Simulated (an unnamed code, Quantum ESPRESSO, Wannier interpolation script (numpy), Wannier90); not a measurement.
# Berry curvature and Hall response of free-standing triangular Ru monolayer, spacing 2.74 A, part 3 of 3

Aim: the intrinsic anomalous Hall and Nernst conductivities of free-standing triangular Ru monolayer, spacing 2.74 A, and how far they are converged.

Quantum ESPRESSO and Wannier90; PBE, plane waves, spinors with spin–orbit coupling; Wannier interpolation.

So far. Step 2 (SCF on spinors): The run ends ferromagnetic, in the typed pattern.

## 9. Interpolation on dense meshes

Level of this step: Wannier interpolation of PBE plane-wave DFT on spinors with spin-orbit coupling, PseudoDojo norm-conserving fully relativistic potentials; rigid bands, intrinsic parts; majority spin along the axis (Wannier interpolation script (numpy)).

Now the model is summed over the zone. Several meshes show the convergence; the finer ones use the symmetry of the state to skip equivalent points.

A script takes Wannier90's subspace and gauge as they are, with no iterations of its own, and reads the exact spin matrices. Pairs of states closer than 0.02 eV are damped in the spin and orbital sums (the key broadening serves the optics alone). Meshes are rounded to multiples of the Wannier mesh, and the results are averaged over the point group, which imposes its zeros and equalities. The key l_leaves_out drops the listed p shells from the orbital operator. The cell holds 14.0 Å along the normal, vacuum included. Logs give S/cm of that cell; tables and results give the sheet's conductance, and components with a current or field along the normal have no meaning. The axis is that of the majority spin, which the programs print as a positive magnetization.

The input, berry.in:

```
seed = w
model = wannier90
reduce_mesh = true
fermi_energy = -0.85597
temperature = 100
threads = 2
electrons = 8
moments = 0.000 -0.000 1.653
meshes = 66 66 1  150 150 1  222 222 1
outer_window = -6.28 30.09
frozen_window = -6.28 2.14
l_leaves_out = 2  # p shells of the metals
broadening = 0.2
plane = -0.5 -0.5 -0.0  1 0 0  0 1 0
plane_points = 61
node_window = 0.2
node_mesh = 14
```

Launch:

```sh
$ python berry.py berry.in
```

Output:

```text
Wannier interpolation of Berry-phase quantities

 bands 81, functions 18, k-points 36 (6 6 1), neighbours 8
 states in the outer window: 61 to 80; frozen: 10 to 14
 subspace: Omega_I = 17.6134 A^2 [...]; least singular value of the projections 1.04e-01; [...]; share on the trial orbitals 0.9896
 total spread 29.3242 A^2
   n      centre (A)                     spread (A^2)
   1    0.0000    0.0000    7.0000     2.2904
   2    0.0000    0.0000    7.0000     2.3334
   3    0.0000    0.0000    7.0000     2.8320
   4    0.0000    0.0000    7.0000     2.4824
   5    0.0000    0.0000    7.0000     2.6351
   6    0.0000    0.0000    7.0000     2.7068
[...]
sums are averaged over 24 operations of the point group (12 with time reversal)
 Fermi level of the model for 8 electrons at 100 K: -0.8769 eV (-21 meV from the typed one)
 model ready after 1 s

 anomalous Hall conductivity at the Fermi level (S/cm)
   mesh            T = 0: yz          zx          xy    |  T: yz          zx          xy       seconds   points summed
   66   66    1          0.0         0.0         1.7  |         0.0         0.0        15.7       1.5      4356
  150  150    1          0.0         0.0        -0.9  |         0.0         0.0         5.1       0.9      2340
  222  222    1          0.0         0.0        -6.8  |         0.0         0.0         6.3       1.7      4788
 mesh 66 66 1: spin Hall z:xy x:yz y:zx     175.5      -6.8       9.6; orbital    1149.8    -309.9    -127.9; Nernst   0.000   0.000   1.993
 mesh 150 150 1: spin Hall z:xy x:yz y:zx     173.9      -6.8       9.4; orbital    1146.9    -309.8    -126.4; Nernst   0.000   0.000   1.753
 mesh 222 222 1: spin Hall z:xy x:yz y:zx     173.4      -6.6       9.5; orbital    1146.2    -309.7    -125.2; Nernst   0.000   0.000   1.774
 largest part removed by the averaging on the shifted mesh 66 66 1 (noise of model and mesh): ahc 0, shc 4, ohc 10

 at the Fermi level, T = 100 K: states below 8.000, density of states 2.570 /eV a cell
 anomalous Nernst conductivity yz zx xy (A/(m K)):     0.000     0.000     1.774
 plasma energies xx yy zz (eV):    5.223    5.223    0.000
 spin moment of the model (muB):    0.000    0.000    1.878
 orbital moment about the atoms (muB):   0.0000   0.0000   0.0618
 spin Hall conductivity ((hbar/e) S/cm); rows current, columns field
   x         0.0        0.0        0.0
             0.0        0.0       -6.6
             0.0       -9.5        0.0
   y         0.0        0.0        6.6
             0.0        0.0        0.0
             9.5        0.0        0.0
   z         0.0      173.4        0.0
          -173.4        0.0        0.0
             0.0        0.0        0.0
 orbital (atom-centred) Hall conductivity ((hbar/e) S/cm); rows current, columns field
   x         0.0        0.0        0.0
             0.0        0.0     -309.7
             0.0      125.2        0.0
   y         0.0        0.0      309.7
             0.0        0.0        0.0
          -125.2        0.0        0.0
   z         0.0     1146.2        0.0
         -1146.2        0.0        0.0
             0.0        0.0        0.0
[...]
curvature map on 61 x 61 points: largest |Omega| x y z (A^2)        0.0        0.0       81.8

 touching points of neighbouring bands within 0.2 eV: 13 found (0 s; the search isn't exhaustive)
    k (fractional)              lower band  E-EF (eV)  Chern number
  -0.1331   0.1519   0.0000       10       0.017 line or unresolved
   0.1514  -0.1338   0.0000       10       0.017 line or unresolved
   0.3646   0.4482   0.0000        8       0.081 line or unresolved
   0.4482   0.3646   0.0000        8       0.081 line or unresolved
  -0.1333   0.2981   0.0000        9       0.140 line or unresolved
   0.2981  -0.1332   0.0000        9       0.140 line or unresolved
  -0.4179  -0.2106   0.0000        8      -0.110 line or unresolved
  -0.2106  -0.4178   0.0000        8      -0.110 line or unresolved
   0.0713   0.0968   0.0000       10      -0.002 line or unresolved
  -0.0367  -0.1467   0.0000        9      -0.190 line or unresolved
  -0.1467  -0.0367   0.0000        9      -0.190 line or unresolved
  -0.1551   0.0264   0.0000       10       0.015 line or unresolved
   0.0269  -0.1553   0.0000       10       0.014 line or unresolved

 done after 7 s
```

It took 7.1 s on 2 threads of Arm Neoverse V1, shared host; peak memory 0.2 GiB; 11 s of CPU time.

Counting electrons on the dense mesh moves the Fermi energy by -21 meV from the typed one; the mesh and smearing of the self-consistent run and the miss of the model all enter. All sums of the script use the moved value.

The model follows the run's bands within 1.5 eV of the Fermi energy to 27 meV r.m.s. and 152 meV at worst, inside the 50 and 400 meV that were set as limits.

On the meshes from coarse to fine the Hall conductance at 100 K reads 0.057, 0.019 and 0.023 e²/h. The value is small, and the last step changes it by about 0.004.

On the meshes from coarse to fine the spin Hall component z:xy at 100 K reads 0.634, 0.628 and 0.627 (hbar/e) e²/h. The last step changes it by under 1 %, so at the Fermi energy the sum has settled for this model.

T = 100 K, mesh [222, 222, 1]. Anomalous Hall conductivity, xy against shift of the Fermi energy, zero at the neutral filling:

shift of the Fermi energy (eV), anomalous Hall conductivity, xy (e²/h) and a bar from the least value:
```
    -1.50      -0.46 ##################
    -1.35       0.48 ###########################
    -1.20       0.03 #######################
    -1.05      -0.99 #############
    -0.95      -1.24 ###########
    -0.80      -0.66 ################
    -0.65      -2.39 
    -0.50       0.08 #######################
    -0.35      -2.06 ###
    -0.20      -1.32 ##########
    -0.05       0.80 ##############################
     0.00       0.02 #######################
     0.05      -0.81 ###############
     0.20      -0.21 ####################
     0.35      -0.27 ####################
     0.50      -0.37 ###################
     0.65      -0.63 #################
     0.80      -1.39 #########
     0.95      -1.35 ##########
     1.05      -1.97 ####
     1.20      -0.63 #################
     1.35      -0.10 #####################
     1.50       0.70 #############################
```

T = 100 K, mesh [222, 222, 1]. The anomalous Nernst conductivity, xy by shift of the Fermi energy, zero at the neutral filling:

```
shift of the Fermi energy (eV)  anomalous Nernst conductivity, xy (nA/K)
                         -1.50                                    -0.211
                         -1.35                                     -1.29
                         -1.20                                     0.434
                         -1.05                                     0.447
                         -0.95                                    -0.713
                         -0.80                                     0.647
                         -0.65                                      1.47
                         -0.50                                    -0.599
                         -0.35                                    -0.661
                         -0.20                                    -0.216
                         -0.05                                    -0.591
                          0.00                                      2.48
                          0.05                                     0.655
                          0.20                                    -0.092
                          0.35                                     0.066
                          0.50                                     0.055
                          0.65                                     0.185
                          0.80                                      1.25
                          0.95                                     -4.56
                          1.05                                     0.853
                          1.20                                    -0.741
                          1.35                                    -0.256
                          1.50                                    -0.398
```

Bands and moments of 0 K. Anomalous Nernst conductivity, xy against T:

```
T (K)  anomalous Nernst conductivity, xy (nA/K)
   50                                      1.40
  100                                      2.48
  150                                      3.01
  200                                      3.13
  300                                      2.71
  400                                      1.97
  500                                      1.22
```

T = 100 K, mesh [222, 222, 1]. The spin Hall conductivity, z:xy by shift of the Fermi energy, zero at the neutral filling:

shift of the Fermi energy (eV), spin Hall conductivity, z:xy ((hbar/e) e²/h) and a bar from the least value:
```
    -1.50       0.40 ##############
    -1.40       0.57 ################
    -1.30       0.32 #############
    -1.20       0.04 #########
    -1.10      -0.68 
    -1.00      -0.68 
    -0.90      -0.22 ######
    -0.80       0.03 #########
    -0.65       0.33 #############
    -0.55       0.43 ##############
    -0.45       0.19 ###########
    -0.35      -0.14 #######
    -0.25       0.31 ############
    -0.15       0.44 ##############
    -0.05       0.68 #################
     0.00       0.63 ################
     0.05       0.59 ################
     0.15       0.27 ############
     0.25       0.16 ###########
     0.35       0.19 ###########
     0.45       0.24 ############
     0.55       0.32 #############
     0.65       0.44 ##############
     0.80       0.81 ###################
     0.90       1.25 ########################
     1.00       1.72 ##############################
     1.10       1.14 #######################
     1.20       0.65 #################
     1.30       0.53 ###############
     1.40       0.55 ###############
     1.50       0.76 ##################
```

Sign(Ω) log10(1 + |Ω|/Å²), Ω along z of the filled states over k along [1.0, 0.0, 0.0] and k along [0.0, 1.0, 0.0].

Ten even steps from '_' (-1.11) to '@' (1.51), each cell a mean:
```
============================================================
============================================================
==========++================================================
==========**++============++++==============================
========++**++++++++++++++++++**++==========================
==========++++++**==========++++++==========================
============++++::____::::____--++++========================
============++==____::======::____--++++====================
============++==..====********++==::::++++==================
========++++++==..--++**%%@@@@%%**++--..==++==++++==========
========++**++++::__==**%%@@**%%@@##++..__++++++**==========
==========**++++++__..++##@@%%**@@%%**==__::++++**++========
==========++++==++==..--++**%%@@@@%%**++--..==++++++========
==================++++::::==++********====..==++============
====================++++--____::======::____==++============
========================++++--____::::____::++++============
==========================++++++==========**++++++==========
==========================++**++++++++++++++++++**++========
==============================++++============++**==========
================================================++==========
============================================================
============================================================
```
Columns: k along [1.0, 0.0, 0.0] from -0.5 to 0.5; rows upwards: k along [0.0, 1.0, 0.0] from -0.5 to 0.5.

## 10. What came out

```
state                                                     : ferromagnetic
anomalous Hall conductivity at 100 K, σ_xy                : 0.023 e²/h
anomalous Nernst conductivity at 100 K, α_xy              : 2.48 nA/K
spin Hall conductivity z:xy (spin:current,field) at 100 K : 0.627 (hbar/e) e²/h
Wannier functions                                         : 18, miss along the path 27 meV r.m.s. near the Fermi energy
```

In words: At 100 K the intrinsic Hall conductivity of the sheet is 0.023 e²/h. The spin Hall conductivity z:xy is 0.627 (hbar/e) e²/h. A shift of the Fermi energy by ±0.1 eV moves the largest component between -0.855 and 0.803 e²/h, so doping, disorder or another functional can change it much. The curve is so steep there that the model's miss of 27 meV alone stands for about 0.43 e²/h. The curvature on the map reaches about 82 Å². In the results only the spin Hall component with the spin along the moments is given; where spin–orbit splittings are small, it also hangs on the damping of close pairs (0.02 eV here). Only the intrinsic part is computed; wherever there are carriers, scattering adds side-jump and skew parts of either sign. The typed magnetic state was kept; it was not shown to be the lowest, and a real sample may order otherwise. The atoms were not relaxed.

[Logs and program files are shortened in this print: banners, set-up blocks, solver, clock and traceback lines can be left out without a mark of their own.]

[Logs are printed without paths, hosts, clocks, repeated set-up lines and the standing remarks that a program may print on its own settings, such as how far it seeks lower states.]

[Hosts, paths, dates, database ids (printed as entryN), source tags and the programs' standing remarks are cut or masked in the printed files.]

[Where a cell is said to come from a database of computed structures, the database is the Materials Project.]

[Lattice constants of own cells that a recipe calls measured were typed without a cited source.]

[This study's Quantum ESPRESSO runs used version 7.5.]
